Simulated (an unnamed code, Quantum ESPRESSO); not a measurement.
# Work function of Ta(100), 5 layers, one monolayer of P on bridge sites, part 2 of 6

Aim: the work function of each face of Ta(100), 5 layers, one monolayer of P on bridge sites, and how it moves with functional, pseudopotentials and boundary condition.

Quantum ESPRESSO 7.5; plane-wave DFT, PBE, GBRV ultrasoft pseudopotentials; geometry and cross-check by the unnamed code with PAW datasets.

So far. Step 2 (Geometry from the unnamed code): The relaxation lowers the energy by 95 meV an atom. Held were the atoms numbered 1, 2 and 3; the forces quoted are those on the free ones.

### 3. Self-consistent run

A dipole correction (tefield, dipfield, eamp = 0) lets each face keep its own vacuum level; its ramp sits in the vacuum at emaxpos, and symmetry is switched off.

Level of this step: plane-wave DFT, PBE, GBRV ultrasoft pseudopotentials (Quantum ESPRESSO 7.5).

The input, scf.in:

```
&control
  prefix = 'scf'
  outdir = './out'
  pseudo_dir = './pseudo'
  calculation = 'scf'
  tprnfor = .true.
  tefield = .true.
  dipfield = .true.
/
&system
  ibrav = 0
  nat = 6
  ntyp = 2
  ecutwfc = 40
  ecutrho = 200
  occupations = 'smearing'
  smearing = 'mv'
  degauss = 0.02
  edir = 3
  emaxpos = 0.97
  eopreg = 0.04
  eamp = 0.0
/
&electrons
  conv_thr = 1e-07
  mixing_beta = 0.4
  electron_maxstep = 120
  mixing_mode = 'local-TF'
/
ATOMIC_SPECIES
  Ta  180.9479  ta_pbe_v1.uspp.F.UPF
  P   30.9738  p_pbe_v1.5.uspp.F.UPF
CELL_PARAMETERS angstrom
  3.31000000000000 0.00000000000000 0.00000000000000
  0.00000000000000 3.31000000000000 0.00000000000000
  0.00000000000000 0.00000000000000 25.62000000000000
ATOMIC_POSITIONS crystal
  Ta  0.000000000000 0.000000000000 0.323965651800
  Ta  0.500000000000 0.500000000000 0.388563622200
  Ta  0.000000000000 0.000000000000 0.453161592500
  Ta  0.500000000000 0.500000000000 0.518950401106
  Ta  0.000000000000 0.000000000000 0.583436557431
  P   0.500000000000 0.000000000000 0.651410684259
K_POINTS automatic
  8 8 1 0 0 0
```

Started as:

```bash
$ OMP_NUM_THREADS=1 mpirun -n 4 pw.x -nk 4 -in scf.in > scf.out
```

The log of the run:

```text
Program PWSCF v.7.5 starts
[citation notice left out]

     Parallel version (MPI & OpenMP), running on       4 processor cores
     Number of MPI processes:                 4
     Threads/MPI process:                     1

     MPI processes distributed on     1 nodes
[...]
Current dimensions of program PWSCF are:
     Max number of different atomic species (ntypx) = 10
     Max number of k-points (npk) =  40000
     Max angular momentum in pseudopotentials (lmaxx) =  4
     Presently no symmetry can be used with electric field

     K-points division:     npool     =       4
     Subspace diagonalization in iterative solution of the eigenvalue problem:
     a serial algorithm will be used

     G-vector sticks info
     --------------------
     sticks:   dense  smooth     PW     G-vecs:    dense   smooth      PW
     Sum         621     497    149                90381    64803   10985

     Using Slab Decomposition

     bravais-lattice index     =            0
     lattice parameter (alat)  =       6.2550  a.u.
     unit-cell volume          =    1894.2257 (a.u.)^3
     number of atoms/cell      =            6
     number of atomic types    =            2
     number of electrons       =        70.00
     number of Kohn-Sham states=           42
     kinetic-energy cutoff     =      40.0000  Ry
     charge density cutoff     =     200.0000  Ry
     scf convergence threshold =      1.0E-07
     mixing beta               =       0.4000
     number of iterations used =            8  local-TF  mixing
     Exchange-correlation=  SLA  PW   PBX  PBC
                           (   1   4   3   4   0   0   0)

     celldm(1)=   6.254993  celldm(2)=   0.000000  celldm(3)=   0.000000
     celldm(4)=   0.000000  celldm(5)=   0.000000  celldm(6)=   0.000000

     crystal axes: (cart. coord. in units of alat)
               a(1) = (   1.000000   0.000000   0.000000 )
               a(2) = (   0.000000   1.000000   0.000000 )
               a(3) = (   0.000000   0.000000   7.740181 )

     reciprocal axes: (cart. coord. in units 2 pi/alat)
               b(1) = (  1.000000  0.000000  0.000000 )
               b(2) = (  0.000000  1.000000  0.000000 )
               b(3) = (  0.000000  0.000000  0.129196 )

     PseudoPot. # 1 for Ta read from file:
     ./pseudo/ta_pbe_v1.uspp.F.UPF
     Pseudo is Ultrasoft + core correction, Zval = 13.0
     Generated by new atomic code, or converted to UPF format
     Using radial grid of  921 points,  7 beta functions with:
                l(1) =   0
                l(2) =   0
                l(3) =   1
                l(4) =   1
                l(5) =   2
                l(6) =   2
                l(7) =   3
     Q(r) pseudized with  6 coefficients,  rinner =    1.300   1.300   1.300
                                                       1.300   1.300   1.300
                                                       1.300

     PseudoPot. # 2 for P  read from file:
     ./pseudo/p_pbe_v1.5.uspp.F.UPF
     Pseudo is Ultrasoft + core correction, Zval =  5.0
     Generated by new atomic code, or converted to UPF format
     Using radial grid of  903 points,  6 beta functions with:
                l(1) =   0
                l(2) =   0
                l(3) =   1
                l(4) =   1
                l(5) =   2
                l(6) =   2
     Q(r) pseudized with  8 coefficients,  rinner =    1.300   1.300   1.300
                                                       1.300   1.300

     atomic species   valence    mass     pseudopotential
     Ta               13.00   180.94790     Ta( 1.00)
     P                 5.00    30.97380     P ( 1.00)

     No symmetry found

   Cartesian axes

     site n.     atom                  positions (alat units)
         1        Ta     tau(   1) = (   0.0000000   0.0000000   2.5075529  )
         2        Ta     tau(   2) = (   0.5000000   0.5000000   3.0075529  )
         3        Ta     tau(   3) = (   0.0000000   0.0000000   3.5075529  )
         4        Ta     tau(   4) = (   0.5000000   0.5000000   4.0167702  )
         5        Ta     tau(   5) = (   0.0000000   0.0000000   4.5159047  )
         6        P      tau(   6) = (   0.5000000   0.0000000   5.0420368  )

     number of k points=    34  Marzari-Vanderbilt smearing, width (Ry)=  0.0200
                       cart. coord. in units 2pi/alat
        k(    1) = (   0.0000000   0.0000000   0.0000000), wk =   0.0312500
        k(    2) = (   0.0000000   0.1250000   0.0000000), wk =   0.0625000
        k(    3) = (   0.0000000   0.2500000   0.0000000), wk =   0.0625000
        k(    4) = (   0.0000000   0.3750000   0.0000000), wk =   0.0625000
        k(    5) = (   0.0000000  -0.5000000   0.0000000), wk =   0.0312500
        k(    6) = (   0.1250000   0.0000000   0.0000000), wk =   0.0625000
        k(    7) = (   0.1250000   0.1250000   0.0000000), wk =   0.0625000
        k(    8) = (   0.1250000   0.2500000   0.0000000), wk =   0.0625000
        k(    9) = (   0.1250000   0.3750000   0.0000000), wk =   0.0625000
        k(   10) = (   0.1250000  -0.5000000   0.0000000), wk =   0.0625000
[...]
k(   34) = (  -0.5000000  -0.5000000   0.0000000), wk =   0.0312500

     Dense  grid:    90381 G-vectors     FFT dimensions: (  30,  30, 225)

     Smooth grid:    64803 G-vectors     FFT dimensions: (  25,  25, 200)

     Initial potential from superposition of free atoms

     starting charge      69.9943, renormalised to      70.0000

     negative rho (up, down):  4.718E-01 0.000E+00

     Adding external electric field

     Computed dipole along edir(3) :
        Dipole               -0.0024 Ry au,         -0.0060 Debye
        Dipole field         -0.0000 Ry au,

        Potential amp.        0.0015 Ry
        Total length         46.4782 bohr

     Starting wfcs are   69 randomized atomic wfcs

     Self-consistent Calculation

     iteration #  1     ecut=    40.00 Ry     beta= 0.40
     Davidson diagonalization with overlap
     ethr =  1.00E-02,  avg # of iterations =  2.0

     negative rho (up, down):  4.756E-01 0.000E+00

     Adding external electric field

     Computed dipole along edir(3) :
        Dipole               -0.0221 Ry au,         -0.0561 Debye
        Dipole field         -0.0001 Ry au,

        Potential amp.        0.0136 Ry
[...]
estimated scf accuracy    <       0.01672479 Ry

[...]
iteration # 25     ecut=    40.00 Ry     beta= 0.40
[...]
negative rho (up, down):  4.906E-01 0.000E+00

[...]
Dipole               -0.1343 Ry au,         -0.3412 Debye
[...]
total energy              =    -724.69482715 Ry
     estimated scf accuracy    <       0.00009026 Ry

     iteration # 26     ecut=    40.00 Ry     beta= 0.40
[...]
negative rho (up, down):  4.911E-01 0.000E+00

[...]
Dipole               -0.1494 Ry au,         -0.3797 Debye
[...]
total energy              =    -724.69483040 Ry
     estimated scf accuracy    <       0.00035090 Ry

     iteration # 27     ecut=    40.00 Ry     beta= 0.40
[...]
negative rho (up, down):  4.907E-01 0.000E+00

[...]
Dipole               -0.1453 Ry au,         -0.3694 Debye
[...]
total energy              =    -724.69484869 Ry
     estimated scf accuracy    <       0.00033506 Ry

     iteration # 28     ecut=    40.00 Ry     beta= 0.40
[...]
negative rho (up, down):  4.909E-01 0.000E+00

[...]
Dipole               -0.1431 Ry au,         -0.3638 Debye
[...]
total energy              =    -724.69485382 Ry
     estimated scf accuracy    <       0.00000603 Ry

     iteration # 29     ecut=    40.00 Ry     beta= 0.40
[...]
negative rho (up, down):  4.909E-01 0.000E+00

[...]
Dipole               -0.1444 Ry au,         -0.3670 Debye
[...]
total energy              =    -724.69485428 Ry
     estimated scf accuracy    <       0.00000965 Ry

     iteration # 30     ecut=    40.00 Ry     beta= 0.40
[...]
negative rho (up, down):  4.910E-01 0.000E+00

[...]
Dipole               -0.1429 Ry au,         -0.3632 Debye
[...]
total energy              =    -724.69485451 Ry
     estimated scf accuracy    <       0.00001058 Ry

     iteration # 31     ecut=    40.00 Ry     beta= 0.40
[...]
negative rho (up, down):  4.910E-01 0.000E+00

[...]
Dipole               -0.1433 Ry au,         -0.3642 Debye
[...]
total energy              =    -724.69485476 Ry
     estimated scf accuracy    <       0.00000353 Ry

     iteration # 32     ecut=    40.00 Ry     beta= 0.40
[...]
negative rho (up, down):  4.910E-01 0.000E+00

[...]
Dipole               -0.1413 Ry au,         -0.3593 Debye
[...]
End of self-consistent calculation

          k = 0.0000 0.0000 0.0000 (  8049 PWs)   bands (ev):

   -64.5051 -63.7136 -63.5462 -63.4924 -63.4086 -31.0301 -30.8568 -30.8530
   -30.3531 -30.3351 -30.2658 -30.2209 -30.0959 -30.0738 -29.9850 -29.8335
   -29.8097 -29.6697 -29.5903 -29.5740  -6.8674  -3.5607  -2.0263  -0.4203
     0.1632   0.2822   0.5415   0.9765   2.2933   2.6191   3.6549   3.7997
     3.9423   4.2856   4.2882   4.5852   4.5995   4.6668   4.8020   5.3820
     5.5769   5.7316

          k = 0.0000 0.1250 0.0000 (  8071 PWs)   bands (ev):

   -64.5038 -63.7109 -63.5412 -63.4923 -63.4126 -31.0338 -30.8883 -30.8487
   -30.4014 -30.3628 -30.2459 -30.2126 -30.1390 -30.0622 -29.9485 -29.8580
   -29.8169 -29.6435 -29.6084 -29.5961  -6.7325  -3.2491  -1.7955  -0.3156
     0.3137   0.5282   0.5754   1.2511   2.3192   2.6110   3.2364   3.5784
     3.8298   3.9300   4.0455   4.0941   4.5611   4.7005   5.0863   5.1881
     5.8295   5.9179

          k = 0.0000 0.2500 0.0000 (  8121 PWs)   bands (ev):

   -64.5006 -63.7042 -63.5274 -63.4922 -63.4239 -31.0461 -30.9685 -30.8293
   -30.4970 -30.4354 -30.2373 -30.1941 -30.1762 -30.0270 -29.9363 -29.8640
   -29.8370 -29.6583 -29.6294 -29.6157  -6.3750  -2.3854  -1.2265  -0.1813
     0.4259   0.6995   1.0358   1.5205   2.3762   2.5281   3.0331   3.1994
     3.4244   3.5579   3.9399   4.0584   4.1783   4.7830   4.9393   5.1410
     5.7942   5.9721

          k = 0.0000 0.3750 0.0000 (  8136 PWs)   bands (ev):

   -64.4974 -63.6976 -63.5093 -63.4918 -63.4397 -31.0624 -31.0438 -30.8094
   -30.5810 -30.5009 -30.3030 -30.1932 -30.1358 -29.9644 -29.9309 -29.8604
   -29.8574 -29.7503 -29.6293 -29.6089  -5.9516  -1.1986  -0.6717  -0.1930
     0.2351   0.3851   0.7935   1.9259   2.3370   2.7366   3.1042   3.1237
     3.2449   3.8084   3.8309   4.1222   4.5408   4.5604   5.0458   5.2237
     5.5173   5.6695

          k = 0.0000-0.5000 0.0000 (  8144 PWs)   bands (ev):

   -64.4960 -63.6948 -63.4995 -63.4904 -63.4499 -31.0741 -31.0700 -30.8012
   -30.6145 -30.5242 -30.3316 -30.2107 -30.1099 -29.9049 -29.9038 -29.8711
   -29.8595 -29.8346 -29.6249 -29.6103  -5.7461  -0.5016  -0.3968  -0.1577
    -0.0046   0.2206   0.3909   2.2296   2.5726   2.6326   2.7242   2.9936
     3.5105   3.6597   3.7940   4.4161   4.5837   4.6268   4.8641   5.3669
     5.8244   6.0313

          k = 0.1250 0.0000 0.0000 (  8071 PWs)   bands (ev):

   -64.5038 -63.7108 -63.5412 -63.4924 -63.4126 -31.0338 -30.8922 -30.8448
   -30.3702 -30.3406 -30.3175 -30.1895 -30.1342 -30.0827 -29.9336 -29.8445
   -29.8400 -29.6387 -29.6122 -29.5943  -6.7143  -3.2590  -1.8107  -0.2417
     0.3659   0.4039   0.7117   1.0447   2.1345   2.4397   3.3945   3.7346
     3.7495   3.8981   4.1982   4.2099   4.5624   4.6504   5.1051   5.4070
     5.7407   5.9192

[...]
the Fermi energy is     3.8005 ev

!    total energy              =    -724.69485473 Ry
     estimated scf accuracy    <       0.00000009 Ry
     smearing contrib. (-TS)   =      -0.00037584 Ry
     internal energy E=F+TS    =    -724.69447889 Ry

     The total energy is F=E-TS. E is the sum of the following terms:
     one-electron contribution =   -5332.61623759 Ry
     hartree contribution      =    2664.60605564 Ry
     xc contribution           =    -216.77481724 Ry
     ewald contribution        =    2160.09038777 Ry
     electric field correction =       0.00013254 Ry

     convergence has been achieved in  32 iterations

     negative rho (up, down):  4.910E-01 0.000E+00

     Forces acting on atoms (cartesian axes, Ry/au):

     atom    1 type  1   force =    -0.00000000    0.00000018    0.05096824
     atom    2 type  1   force =    -0.00000037    0.00000017   -0.05367535
     atom    3 type  1   force =    -0.00000019   -0.00000028    0.00214360
     atom    4 type  1   force =    -0.00000019    0.00000012    0.00205664
     atom    5 type  1   force =     0.00000019    0.00000003   -0.00004924
     atom    6 type  2   force =     0.00000056   -0.00000022   -0.00144389

     Total force =     0.074093     Total SCF correction =     0.002070

[...]
=------------------------------------------------------------------------------=
   JOB DONE.
=------------------------------------------------------------------------------=
[key lines of the parts left out:]
Dipole field         -0.0009 Ry au,
```

This step gave:

```
free energy             : -9859.9758 eV
Fermi energy            : 3.800 eV
dipole along the normal : -0.07480 e·Å
```

The run needed 32 iterations to bring the estimated error under 1e-07 Ry; the largest force on any atom, held or free, is 1.38 eV/Å.

### 4. Potential by pp.x

plot_num = 11 writes the bare and Hartree potential. It leaves out exchange and correlation, which fade slowly, so it flattens close to the surface.

The input, pot.in:

```
&inputpp
  prefix = 'scf'
  outdir = './out'
  filplot = 'pot.dat'
  plot_num = 11
/
```

Started as:

```bash
$ OMP_NUM_THREADS=1 mpirun -n 4 pp.x -in pot.in > pot.out
```

The log of the run:

```text
[banner, memory and clock lines left out]
Program POST-PROC v.7.5 starts

          URL

     ./out/scf.save/

     IMPORTANT: XC functional enforced from input :
     Exchange-correlation= PBE
                           (   1   4   3   4   0   0   0)
     Any further DFT definition will be discarded
     Please, verify this is what you really want

     negative rho (up, down):  4.910E-01 0.000E+00

     Adding external electric field

     Computed dipole along edir(3) :
        Dipole               -0.1413 Ry au,         -0.3593 Debye
        Dipole field         -0.0009 Ry au,

        Potential amp.        0.0872 Ry
        Total length         46.4782 bohr

     Calling punch_plot, plot_num =  11

     Adding external electric field

     Computed dipole along edir(3) :
        Dipole               -0.1413 Ry au,         -0.3593 Debye
        Dipole field         -0.0009 Ry au,

        Potential amp.        0.0872 Ry
        Total length         46.4782 bohr

     Writing data to file  pot.dat
     Message from routine chdens:
     namelist plot not found or invalid, exiting
```

Read from the output:

```
work function of the upper face                                       : 5.219 eV
slope of the potential above                                          : 5.49e-5 eV/Å
upper vacuum line continued to the top atoms, over the Fermi level    : 5.219 eV
work function of the lower face                                       : 3.983 eV
slope of the potential below                                          : -0.001107 eV/Å
lower vacuum line continued to the bottom atoms, over the Fermi level : 3.976 eV
```

The potential energy, planar mean oscillates, so the rows of the table below give means over windows of 1 Å about each position, cut where the curve ends. Its maxima inside the range that stand out by 2 % of the span (Å: eV): 9.9: -4.85, 11.6: -4.82, 13.3: -4.78, 15.9: -2.85, 23.1: 5.22. Its minima: 9.1: -6.15, 10.8: -6.12, 12.4: -5.81, 14.2: -6.27, 16.6: -9.77.

Electrostatic potential energy of an electron, with the sawtooth; zero at the Fermi level. The potential energy, planar mean by z; means over each step:

| z (Å) | potential energy, planar mean (eV) |
| --- | --- |
| 0 | 4.07 |
| 1 | 3.98 |
| 2 | 3.98 |
| 3 | 3.98 |
| 4 | 3.98 |
| 5 | 3.93 |
| 6 | 3.57 |
| 7 | 0.870 |
| 8 | -4.80 |
| 9 | -5.86 |
| 10 | -5.16 |
| 11 | -5.66 |
| 12 | -5.27 |
| 13 | -5.17 |
| 14 | -5.83 |
| 15 | -5.20 |
| 16 | -4.59 |
| 17 | -5.57 |
| 18 | 4.00 |
| 19 | 5.15 |
| 20 | 5.22 |
| 21 | 5.22 |
| 22 | 5.22 |
| 23 | 5.22 |
| 24 | 5.22 |
| 25 | 4.96 |

Electrostatic potential energy in the ca plane at fractional y = 0.000, with atoms of Ta and P within 0.2 Å of it. With pseudopotentials it is smooth inside the atoms' cores, unlike the true potential.

Ten even steps from '0' (-24 eV) to '9' (5 eV), each cell a mean:
```
25523787425633688524632588999999999999999999
22225888632224788632224666789999999999999999
54457888764457888864455310268999999999999999
77788888887788888887775000048999999999999999
88888888888888888888875000048999999999999999
65678888876678888876665200058999999999999999
32236888642236888743234533589999999999999999
23324787423423788523433678899999999999999999
36733687336732688426842589999999999999999999
```
Columns run along c (16.0 Å, from fractional 0.31 to 0.93 of the cell; values clipped at the 3rd and 97th percentile), rows up along a (3.3 Å). Atoms in or near the plane, at fractional coordinates: Ta at (0.32, 0.00), Ta at (0.45, 0.00), Ta at (0.58, 0.00), P at (0.65, 0.50).

The vacuum is flat to 1.1 meV/Å, so its level is well defined. Inside the slab the curve depends on the local part of the pseudopotentials; only the vacuum level has a meaning of its own.

### 5. Planar and running averages

average.x takes the planar mean and smooths it over a window of one repeat.

The input, avg.in:

```
1
pot.dat
1.0
619
3
3.1274967363
```

Started as:

```bash
$ OMP_NUM_THREADS=1 average.x < avg.in > avg.out
```

The log of the run:

```text
[banner, memory and clock lines left out]
Program AVERAGE v.7.5 starts

          URL

     Reading header from file  pot.dat
     Reading data from file  pot.dat
     Output written to file avg.dat

[...]
```

This step gave:

- average.x's running mean inside the slab, on the run's own zero: -1.644 eV
- mean potential by an exact Fourier window inside the slab, on the run's own zero: -1.645 eV

The potential energy (planar mean) oscillates, so the rows of the table below give means over windows of 1 Å about each position, cut where the curve ends. Its maxima inside the range that stand out by 2 % of the span (Å: eV): 9.9: -4.85, 11.6: -4.82, 13.3: -4.78, 15.9: -2.84, 24.8: 5.23. Its minima: 9.1: -6.15, 10.8: -6.13, 12.4: -5.82, 14.2: -6.28, 16.7: -9.83.

Electrostatic potential energy of an electron, with the sawtooth; zero at the Fermi level; window 1.6550 Å. Potential energy against z; means over each step:

| z (Å) | planar mean (eV) | running mean (eV) |
| --- | --- | --- |
| 0 | 4.06 | 4.24 |
| 1 | 3.98 | 4.01 |
| 2 | 3.98 | 3.98 |
| 3 | 3.98 | 3.98 |
| 4 | 3.98 | 3.97 |
| 5 | 3.93 | 3.90 |
| 6 | 3.57 | 3.36 |
| 7 | 0.879 | 0.349 |
| 8 | -4.81 | -4.15 |
| 9 | -5.87 | -5.59 |
| 10 | -5.15 | -5.45 |
| 11 | -5.66 | -5.45 |
| 12 | -5.28 | -5.33 |
| 13 | -5.17 | -5.32 |
| 14 | -5.83 | -5.60 |
| 15 | -5.20 | -5.05 |
| 16 | -4.58 | -5.39 |
| 17 | -5.59 | -3.88 |
| 18 | 4.02 | 2.93 |
| 19 | 5.15 | 5.07 |
| 20 | 5.22 | 5.21 |
| 21 | 5.22 | 5.22 |
| 22 | 5.22 | 5.22 |
| 23 | 5.22 | 5.22 |
| 24 | 5.22 | 5.21 |
| 25 | 4.96 | 4.86 |

Where the running mean is not flat inside, average.x's window, rounded to the grid, doesn't match the spacings there.

(Part 2 of 6 ends here.)

[Logs are printed without paths, hosts, clocks, repeated set-up lines and the standing remarks that a program may print on its own settings, such as how far it seeks lower states.]

[Hosts, paths, dates, database ids (printed as entryN), source tags and the programs' standing remarks are cut or masked in the printed files.]

[Maps of the electrostatic potential energy from the unnamed code leave out the sawtooth potential of an applied field or a dipole correction, so their vacuum need not be flat; planar profiles and work functions include it.]
